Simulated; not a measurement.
# Calculated records

## W(110) / 4.5 Å / 2 layers Ta(110) / 5.5 Å / W(110): current against voltage

The cell holds 24 atoms: 22 W and 2 Ta. Its edges and angles: a = 2.741 Å, b = 2.741 Å, c = 71.300 Å, α = 90.0°, β = 90.0°, γ = 109.5°. It derives from W and Ta. Regions: left lead, 11 atoms (11 W); right lead, 11 atoms (11 W); film, 2 atoms (2 Ta). Vacuum lies along c.

| Property | Result |
| --- | --- |
| method | plane-wave DFT, PBE, PAW files; density and current solved under bias between two reservoirs (Landauer), atoms on ideal sites |
| program | unnamed code |
| settings of one run | cutoff 420 eV, 7×7×1 k-mesh, Fermi-Dirac occupations, smearing width 0.1 eV, lead face W(110), film Ta(110), film layers 2, gap left 4.5 Å, gap right 5.5 Å |
| cost | 2 runs, 30 min in all on 4 threads of Arm Neoverse V2, shared host (the runs of this entry) |
| notes | The program’s warnings: xc potential rough in thin density. On every other k-point the current without the probe differs by up to 52 % (at 0.5 V), so these currents give the order of magnitude alone. Spin-orbit coupling is left out, which matters for Ta and W. |
| conductance at 0 V, with the probe | 7.7e13 S/m² |
| current density at 0.5 V, with the probe | 3.29e13 A/m² |
| voltage drop at 0.5 V, with the probe | 0.464 V |

With the voltage probe the junction passes 3.3e13 A/m² at 0.5 V and has a conductance of 7.7e13 S/m² at 0 V. With 0.070 G0 per surface cell the junction lies between tunnelling and contact.

[Hosts, paths, dates, database ids (printed as entryN), source tags and the programs' standing remarks are cut or masked in the printed files.]
